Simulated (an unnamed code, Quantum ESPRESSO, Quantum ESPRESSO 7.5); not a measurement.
**STM maps of 1T-HgClI, 1 layer**

What would a tunnelling microscope show on 1T-HgClI, 1 layer at either bias?

Program: Quantum ESPRESSO 7.5. Level of theory: plane-wave DFT, PBE, GBRV ultrasoft pseudopotentials (geometry and cross-check by the unnamed code with PAW datasets; geometry under PBE). Results are calculated unless marked as measured.

## 1. The starting structure

The cell holds 3 atoms: 1 I, 1 Hg and 1 Cl. Its edges and angles: a = 3.451 Å, b = 3.451 Å, c = 18.906 Å, α = 90.0°, β = 90.0°, γ = 120.0°. It derives from HgClI. Vacuum lies along c.

As a file:

```cif
data_structure
_symmetry_space_group_name_H-M 'P 1'
_symmetry_Int_Tables_number 1
_cell_length_a 3.4508
_cell_length_b 3.4508
_cell_length_c 18.9056
_cell_angle_alpha 90.000
_cell_angle_beta 90.000
_cell_angle_gamma 120.000
_cell_volume 194.97
loop_
_atom_site_label
_atom_site_type_symbol
_atom_site_fract_x
_atom_site_fract_y
_atom_site_fract_z
_atom_site_occupancy
I1 I 0.66667 0.33333 0.42315 1
Hg2 Hg 0.00000 0.00000 0.51670 1
Cl3 Cl 0.33333 0.66667 0.57685 1
```

This sheet is a model structure: its symmetry is held, and its stability is not tested here.

## 2. Relaxation with the unnamed code

A relaxation in the unnamed code fixes the structure of this slab for the runs on it.

Contents of input.yaml:

```yaml
crystal:
  lattice:
    - [3.450814, 0.0, 0.0]
    - [-1.725407, 2.9884925877, 0.0]
    - [0.0, 0.0, 18.9056101198]
  atoms:
    - { symbol: I, position: [0.6666666667, 0.3333333333, 0.4231548175] }
    - { symbol: Hg, position: [0.0, 0.0, 0.5166974524] }
    - { symbol: Cl, position: [0.3333333333, 0.6666666667, 0.5768451825] }
kpoints:
  mp_grid: { grid: [12, 12, 1] }
hamiltonian:
  xc: pbe
scf:
  occupations: { method: fermi_dirac, width: 0.05 }
  convergence: { dr2_threshold: 1.0e-08 }
relax:
  f_tol: 0.02
output:
  write_potential: true
  write_density: true
  volumetric_format: npy
```

On the command line:

```
$ dft run input.yaml --threads 4 --pin off --max-ram 8192MiB --backend cpu --events-out ev --progress --plain --runs-dir out
```

Numbers of over 12 decimals in the logs are rounded to 6 here.

The log of the run:

```text
Engine: dft, aarch64-unknown-linux-gnu
Pseudopotentials: kind: paw
Pseudopotential: I, paw, valence charge 17, recommended cutoff 420 eV (normal), I.paw
Pseudopotential: Hg, paw, valence charge 20, recommended cutoff 420 eV (normal), Hg.paw
Pseudopotential: Cl, paw, valence charge 7, recommended cutoff 420 eV (normal), Cl.paw
Functional definition: PBE
  parameter kappa = 0.804
  parameter beta = 0.066725
  exchange = pbe_x(kappa = kappa, mu = beta*pi^2/3)
  correlation = pbe_c(beta = beta)
Crystal: 3 atoms, lattice volume = 194.968 Å³
Basis set: ecut = 420 eV, 3747 PW (Γ), exchange–correlation on 48×48×256 points (8 copies of the dense FFT grid, shifted against one another)
Bands: 27, of which v1, the nominal top of the filled ones, is band 22 counted from 1 (21 counted from 0)
Symmetry: 6 space group operations
Space group: P3m1 (ITA 156), of the structure as read, at distance tolerance 5.8e-5 Å
k-points: 19 of 144 (time reversal used)
Non-local potential: I, projectors of the file, l = 0: 2, l = 1: 2, l = 2: 2, l = 3: 2
Non-local potential: Hg, projectors of the file, l = 0: 3, l = 1: 2, l = 2: 2, l = 3: 1
Non-local potential: Cl, projectors of the file, l = 0: 2, l = 1: 2, l = 2: 2
PAW form: soft (Blöchl's): semilocal exchange-correlation on the pseudo side does not see the compensation charge
PAW one-centre angular grid: I, 590 points (default); XC on 64 Gauss nodes
PAW one-centre angular grid: Hg, 590 points (default); XC on 64 Gauss nodes
PAW one-centre angular grid: Cl, 110 points (default); XC on 64 Gauss nodes
Initial density: superposition of atomic densities (neutral atoms: chi_scale 0, normalization atom), corrected by the library's trained network
Initial wavefunctions: pseudopotential atomic-orbital guess
Functional: x = pbe(κ = 0.804, μ = 0.219515), c = pbe(β = 0.066725)
SCF iter   1: F=—  HF=-22402.730616 eV  |F-HF|=—  |Δ(HF+E_count)|=         —  Δρ=2.95e-3  dr2=6.48e-2  ethr=1.77e-3  ⟨swp⟩=12.1  Hψ=3275  notcnv=0
preconditioner: auto → Resta (q_TF=auto, 2.129 Å⁻¹)  ε∞=2.2  [insulator: Δε(μ)=0.814 eV  Ē_g=12.576 eV  σ=0.050 eV  W_gap=1.00  n_scr=30 (ndim 8)  ℏωp=13.6 eV  f_vac=0.665  D(μ)=0.00/eV (n_scr^D=0)  ε∞_Penn≈2.2  vacuum switching on, ρ_ref=1.1e-2 e/Å³]
SCF iter   2: F=—  HF=-22402.722904 eV  |F-HF|=—  |Δ(HF+E_count)|=   7.71e-3  Δρ=1.52e-3  dr2=1.69e-2  ethr=1.47e-4  ⟨swp⟩=3.7  Hψ=1065  notcnv=0  defer=8
SCF iter   3: F=—  HF=-22402.720390 eV  |F-HF|=—  |Δ(HF+E_count)|=   2.51e-3  Δρ=7.39e-4  dr2=1.19e-3  ethr=3.84e-5  ⟨swp⟩=2.2  Hψ=682  notcnv=0  defer=8
SCF iter   4: F=—  HF=-22402.720489 eV  |F-HF|=—  |Δ(HF+E_count)|=   9.90e-5  Δρ=2.13e-4  dr2=8.42e-5  ethr=2.70e-6  ⟨swp⟩=2.8  Hψ=880  notcnv=0  defer=8
SCF iter   5: F=—  HF=-22402.720524 eV  |F-HF|=—  |Δ(HF+E_count)|=   3.49e-5  Δρ=6.20e-5  dr2=8.98e-6  ethr=1.91e-7  ⟨swp⟩=2.1  Hψ=805  notcnv=0  defer=8
SCF iter   6: F=—  HF=-22402.720521 eV  |F-HF|=—  |Δ(HF+E_count)|=   2.98e-6  Δρ=2.14e-5  dr2=1.48e-6  ethr=2.04e-8  ⟨swp⟩=2.4  Hψ=840  notcnv=0  defer=8
SCF iter   7: F=—  HF=-22402.720522 eV  |F-HF|=—  |Δ(HF+E_count)|=   4.80e-7  Δρ=6.06e-6  dr2=7.60e-8  ethr=3.37e-9  ⟨swp⟩=2.0  Hψ=713  notcnv=0  defer=8
SCF iter   8: F=-22402.720522 eV  HF=-22402.720522 eV  |F-HF|=7.63e-9  |Δ(HF+E_count)|=   8.33e-8  Δρ=1.35e-6  dr2=2.46e-9  ethr=2.27e-11  ⟨swp⟩=10.7  Hψ=3595  notcnv=0
SCF 1 converged in 8 iterations: F = -22402.720522 eV  dr2 = 2.46e-9
  greatest PAW one-centre occupation: 1.000 electrons in one spin orbital (limit 2), on the Hg atom at site 1 (counted from 0), in its partial waves of l = 0
relax step   1: F+E_penalty+E_count = -22402.72052191 eV  Δ(F+E_penalty+E_count) = +0.000e0 eV  max|allowed force component| = 6.637e0 eV/Å  Δτ_max = 0.0000 Å  (8 SCF iters, accepted)
Initial density: handed on by an earlier stage of this run
Initial wavefunctions: those handed on with the density
iter 1 solved again at ethr=1.19e-4 eV; its pass at ethr=3.10e-3 eV (dr2=5.23e-2 eV) is discarded
SCF iter   1: F=—  HF=-22404.417403 eV  |F-HF|=—  |Δ(HF+E_count)|=         —  Δρ=4.91e-3  dr2=4.41e-2  ethr=1.19e-4  ⟨swp⟩=1.9  Hψ=2943  notcnv=0  defer=3
preconditioner: auto → LDOS  [metal: Δε(μ)=0.031 eV  Ē_g=12.063 eV  σ=0.050 eV  W_gap=0.15  n_scr=30 (ndim 8)  ℏωp=13.6 eV  f_vac=0.647  D(μ)=0.42/eV (n_scr^D=2)  β→1.0]
SCF iter   2: F=—  HF=-22404.421281 eV  |F-HF|=—  |Δ(HF+E_count)|=   3.88e-3  Δρ=3.16e-3  dr2=5.26e-2  ethr=1.00e-4  ⟨swp⟩=3.9  Hψ=1082  notcnv=0  defer=3
SCF iter   3: F=—  HF=-22404.407135 eV  |F-HF|=—  |Δ(HF+E_count)|=   1.41e-2  Δρ=8.67e-4  dr2=4.34e-3  ethr=1.00e-4  ⟨swp⟩=3.2  Hψ=1054  notcnv=0  defer=3
SCF iter   4: F=—  HF=-22404.406212 eV  |F-HF|=—  |Δ(HF+E_count)|=   9.24e-4  Δρ=2.22e-4  dr2=1.25e-4  ethr=9.87e-6  ⟨swp⟩=2.5  Hψ=873  notcnv=0  defer=3
SCF iter   5: F=—  HF=-22404.406208 eV  |F-HF|=—  |Δ(HF+E_count)|=   3.27e-6  Δρ=6.34e-5  dr2=5.83e-6  ethr=2.84e-7  ⟨swp⟩=2.3  Hψ=842  notcnv=0  defer=3
SCF iter   6: F=—  HF=-22404.406210 eV  |F-HF|=—  |Δ(HF+E_count)|=   1.92e-6  Δρ=1.59e-5  dr2=4.18e-7  ethr=1.32e-8  ⟨swp⟩=2.1  Hψ=822  notcnv=0  defer=3
SCF iter   7: F=—  HF=-22404.406211 eV  |F-HF|=—  |Δ(HF+E_count)|=   2.06e-7  Δρ=4.31e-6  dr2=3.68e-8  ethr=9.49e-10  ⟨swp⟩=2.0  Hψ=730  notcnv=0  defer=3
SCF iter   8: F=-22404.406211 eV  HF=-22404.406211 eV  |F-HF|=4.76e-9  |Δ(HF+E_count)|=   1.83e-8  Δρ=9.67e-7  dr2=8.76e-10  ethr=2.27e-11  ⟨swp⟩=9.7  Hψ=3422  notcnv=0
SCF 2 converged in 8 iterations: F = -22404.406211 eV  dr2 = 8.76e-10
relax step   2: F+E_penalty+E_count = -22404.40621059 eV  Δ(F+E_penalty+E_count) = -1.686e0 eV  max|allowed force component| = 4.174e0 eV/Å  Δτ_max = 0.1915 Å  (8 SCF iters, accepted)
SCF iter   1: F=—  HF=-22405.326935 eV  |F-HF|=—  |Δ(HF+E_count)|=         —  Δρ=5.21e-3  dr2=3.39e-1  ethr=8.35e-4  ⟨swp⟩=7.8  Hψ=2169  notcnv=0  defer=2
preconditioner: auto → LDOS  [insulator: Δε(μ)=0.229 eV  Ē_g=11.573 eV  σ=0.050 eV  W_gap=0.68  n_scr=30 (ndim 8)  ℏωp=13.6 eV  f_vac=0.630  D(μ)=1.18/eV (n_scr^D=6)  ε∞_Penn≈2.4  β→1.0]
SCF iter   2: F=—  HF=-22405.284707 eV  |F-HF|=—  |Δ(HF+E_count)|=   4.22e-2  Δρ=3.24e-3  dr2=4.18e-2  ethr=7.71e-4  ⟨swp⟩=3.8  Hψ=1029  notcnv=0
SCF iter   3: F=—  HF=-22405.282408 eV  |F-HF|=—  |Δ(HF+E_count)|=   2.30e-3  Δρ=2.41e-3  dr2=2.76e-2  ethr=9.50e-5  ⟨swp⟩=3.5  Hψ=1050  notcnv=0
SCF iter   4: F=—  HF=-22405.276074 eV  |F-HF|=—  |Δ(HF+E_count)|=   6.33e-3  Δρ=5.64e-4  dr2=1.37e-3  ethr=6.26e-5  ⟨swp⟩=2.2  Hψ=954  notcnv=0
SCF iter   5: F=—  HF=-22405.275755 eV  |F-HF|=—  |Δ(HF+E_count)|=   3.20e-4  Δρ=1.40e-4  dr2=7.82e-5  ethr=3.12e-6  ⟨swp⟩=2.4  Hψ=850  notcnv=0
SCF iter   6: F=—  HF=-22405.275722 eV  |F-HF|=—  |Δ(HF+E_count)|=   3.32e-5  Δρ=2.74e-5  dr2=2.10e-6  ethr=1.78e-7  ⟨swp⟩=2.0  Hψ=852  notcnv=0
SCF iter   7: F=—  HF=-22405.275709 eV  |F-HF|=—  |Δ(HF+E_count)|=   1.26e-5  Δρ=6.55e-6  dr2=1.07e-7  ethr=4.78e-9  ⟨swp⟩=2.1  Hψ=744  notcnv=0
SCF iter   8: F=-22405.275709 eV  HF=-22405.275709 eV  |F-HF|=2.31e-8  |Δ(HF+E_count)|=   6.64e-8  Δρ=1.83e-6  dr2=3.58e-9  ethr=2.27e-11  ⟨swp⟩=9.9  Hψ=3510  notcnv=0
SCF 3 converged in 8 iterations: F = -22405.275709 eV  dr2 = 3.58e-9
relax step   3: F+E_penalty+E_count = -22405.27570895 eV  Δ(F+E_penalty+E_count) = -8.695e-1 eV  max|allowed force component| = 1.742e0 eV/Å  Δτ_max = 0.1953 Å  (8 SCF iters, accepted)
[...]
relax step   4: F+E_penalty+E_count = -22405.57171911 eV  Δ(F+E_penalty+E_count) = -2.960e-1 eV  max|allowed force component| = 3.402e-1 eV/Å  Δτ_max = 0.2000 Å  (10 SCF iters, accepted)
[...]
relax step   5: F+E_penalty+E_count = -22405.58201558 eV  Δ(F+E_penalty+E_count) = -1.030e-2 eV  max|allowed force component| = 1.622e-1 eV/Å  Δτ_max = 0.0718 Å  (9 SCF iters, accepted)
[...]
relax step   6: F+E_penalty+E_count = -22405.58395018 eV  Δ(F+E_penalty+E_count) = -1.935e-3 eV  max|allowed force component| = 3.155e-2 eV/Å  Δτ_max = 0.0179 Å  (8 SCF iters, accepted)
SCF iter   1: F=—  HF=-22405.584064 eV  |F-HF|=—  |Δ(HF+E_count)|=         —  Δρ=1.43e-4  dr2=4.84e-5  ethr=1.45e-5  ⟨swp⟩=2.9  Hψ=1069  notcnv=0
preconditioner: auto → LDOS  [metal: Δε(μ)=0.015 eV  Ē_g=10.967 eV  σ=0.050 eV  W_gap=0.07  n_scr=30 (ndim 8)  ℏωp=13.6 eV  f_vac=0.605  D(μ)=2.50/eV (n_scr^D=8)  β→1.0]
SCF iter   2: F=—  HF=-22405.584048 eV  |F-HF|=—  |Δ(HF+E_count)|=   1.56e-5  Δρ=5.77e-5  dr2=1.20e-5  ethr=1.10e-7  ⟨swp⟩=2.0  Hψ=1043  notcnv=0
SCF iter   3: F=—  HF=-22405.584047 eV  |F-HF|=—  |Δ(HF+E_count)|=   1.55e-6  Δρ=3.90e-5  dr2=3.87e-6  ethr=2.73e-8  ⟨swp⟩=2.0  Hψ=879  notcnv=0
SCF iter   4: F=—  HF=-22405.584041 eV  |F-HF|=—  |Δ(HF+E_count)|=   6.11e-6  Δρ=9.00e-6  dr2=3.95e-7  ethr=8.79e-9  ⟨swp⟩=2.0  Hψ=856  notcnv=0
SCF iter   5: F=—  HF=-22405.584041 eV  |F-HF|=—  |Δ(HF+E_count)|=   1.64e-7  Δρ=3.38e-6  dr2=5.73e-8  ethr=8.97e-10  ⟨swp⟩=2.3  Hψ=665  notcnv=0
SCF iter   6: F=-22405.584041 eV  HF=-22405.584041 eV  |F-HF|=7.92e-9  |Δ(HF+E_count)|=   5.15e-8  Δρ=1.61e-6  dr2=6.76e-9  ethr=2.27e-11  ⟨swp⟩=7.2  Hψ=3463  notcnv=0
SCF 7 converged in 6 iterations: F = -22405.584041 eV  dr2 = 6.76e-9
relax step   7: F+E_penalty+E_count = -22405.58404100 eV  Δ(F+E_penalty+E_count) = -9.083e-5 eV  max|allowed force component| = 2.896e-3 eV/Å  Δτ_max = 0.0043 Å  (6 SCF iters, accepted)
NSCF: frozen V_eff on 19 k-points
the band table was solved once a step of the walk had ended and its energy, with any forces and stress, was formed, with the checks that follow a solve (2953 applications of the Hamiltonian). They found nothing against the state; the energy, forces and stress were not computed again (output.eigenvalues in the input reference)
WARN: The input density's exchange-correlation potential varies sharply where the density is thin. Do not read a vacuum level from v_tot or v_xc, or from such a field of the output density. On a cell that repeats whose density bears no net charge and no dipole along the vacuum's axis use v_es (v_loc + v_h of the components); under efield.dipole_correction with no amplitude use v_es + v_field, which holds any external [...]
SCF converged after 6 iterations
Free energy (F): -22405.584041 eV
Harris-Foulkes:  -22405.584041 eV  (|F-HF|=7.92e-9)
Internal energy: -22405.565116 eV  (E = F + TS)
E sigma→0 (E₀):  -22405.574579 eV
Entropy (-TS):   -0.018925 eV (-6.308 meV/atom)
Fermi energy:    1.027848 eV
--- Per-component energies (eV) ---
  E_band       = -1195.620557
  E_kinetic    = 956.275852
  E_local      = -31731.131338  (includes V_loc(G=0)·N_el)
  E_nonlocal   = 11.164662
  E_hartree    = 15466.601464
  E_xc         = -455.973688
  E_vxc        = -513.427948  (∫ρ·V_xc dr)
  E_paw        = -15418.611918  (= ΣΔE_a)
  E_vpaw       = -851.701622  (= ΣTr[D̂ρ^β])
  E_aug_tail   = 0.001022  (compensation charges beyond the density's cutoff)
  E_ewald      = 8766.108828
  E_smearing   = -0.018925  (= −TS)
  E_closure    = -0.000000  (closes the sum)
  Σ components = -22405.584041   (vs F -22405.584041, Δ=0.00e0)
--- Forces (eV/Å), atoms counted from 1 ---
  atom   1  I      0.00000000    -0.00000000    -0.00255575
  atom   2  Hg     0.00000000     0.00000000     0.00288515
  atom   3  Cl     0.00000000     0.00000000    -0.00036225
  max |Σ_I F_I| component: 3.29e-5 eV/Å
--- Band table (eV; the first three rows and the last of 19) ---
  k-point 0: bands = [... 18 lower, -1.0266, -1.0266, 0.9027, 1.5003, 1.5003, 4.8902, 5.7401, 6.5735, ... 1 higher]
  k-point 1: bands = [... 18 lower, -1.2954, -1.0649, 0.6863, 1.2420, 1.3630, 5.0301, 5.8654, 6.7617, ... 1 higher]
  k-point 2: bands = [... 18 lower, -1.8377, -1.1715, -0.5334, 1.0241, 1.3832, 5.3613, 6.1945, 6.9610, ... 1 higher]
  k-point 18: bands = [... 18 lower, -3.2592, -3.0282, -1.9590, -1.0444, 1.1413, 4.4957, 4.8361, 6.9205, ... 1 higher]
--- Relaxed structure (7 steps of the walk, 7 accepted, 0 SCFs on fresh bases) ---
  F+E_penalty+E_count = -22405.58404100 eV   max|allowed force component| = 2.896e-3 eV/Å
  atoms:
    - { symbol: I, position: [0.666667, 0.333333, 0.392021] }
    - { symbol: Hg, position: [-8.76366903103357e-19, 0, 0.514536] }
    - { symbol: Cl, position: [0.333333, 0.666667, 0.610141] }
```

Wall time 14 s (4 threads of Arm Neoverse V1, shared host); peak memory 0.51 GiB; 54 s of CPU time.

Step by step:

| step | energy less that of the first step (eV) | largest force component (eV/Å) |
| --- | --- | --- |
| 1 | 0.0000 | 6.6371 |
| 2 | -1.6857 | 4.1740 |
| 3 | -2.5552 | 1.7420 |
| 4 | -2.8512 | 0.3402 |
| 5 | -2.8615 | 0.1622 |
| 6 | -2.8634 | 0.0316 |
| 7 | -2.8635 | 0.0029 |

Forces are held to the 6 operations that the run works with; a distortion that breaks them can't arise in this run.

The atoms that moved most (Å):

| atom | dx | dy | dz | length |
| --- | --- | --- | --- | --- |
| Cl3 | 0.000 | 0.000 | 0.629 | 0.629 |
| I1 | 0.000 | 0.000 | -0.589 | 0.589 |
| Hg2 | 0.000 | 0.000 | -0.041 | 0.041 |

The relaxed structure:

```cif
data_structure
_symmetry_space_group_name_H-M 'P 1'
_symmetry_Int_Tables_number 1
_cell_length_a 3.4508
_cell_length_b 3.4508
_cell_length_c 18.9056
_cell_angle_alpha 90.000
_cell_angle_beta 90.000
_cell_angle_gamma 120.000
_cell_volume 194.97
loop_
_atom_site_label
_atom_site_type_symbol
_atom_site_fract_x
_atom_site_fract_y
_atom_site_fract_z
_atom_site_occupancy
I1 I 0.66667 0.33333 0.39202 1
Hg2 Hg 0.00000 0.00000 0.51454 1
Cl3 Cl 0.33333 0.66667 0.61014 1
```

The relaxation lowers the energy by 955 meV an atom.

Read from the output:

* free energy: -22405.5840 eV
* energy at zero smearing: -22405.5746 eV
* smearing term TS: 0.01892 eV
* Fermi energy: 1.028 eV
* symmetry operations: 6

(Continued in part 2 of 5.)

[Logs are printed without paths, hosts, clocks, repeated set-up lines and the standing remarks that a program may print on its own settings, such as how far it seeks lower states.]

[Hosts, paths, dates, database ids (printed as entryN), source tags and the programs' standing remarks are cut or masked in the printed files.]

[Maps of the electrostatic potential energy from the unnamed code leave out the sawtooth potential of an applied field or a dipole correction, so their vacuum need not be flat; planar profiles and work functions include it.]
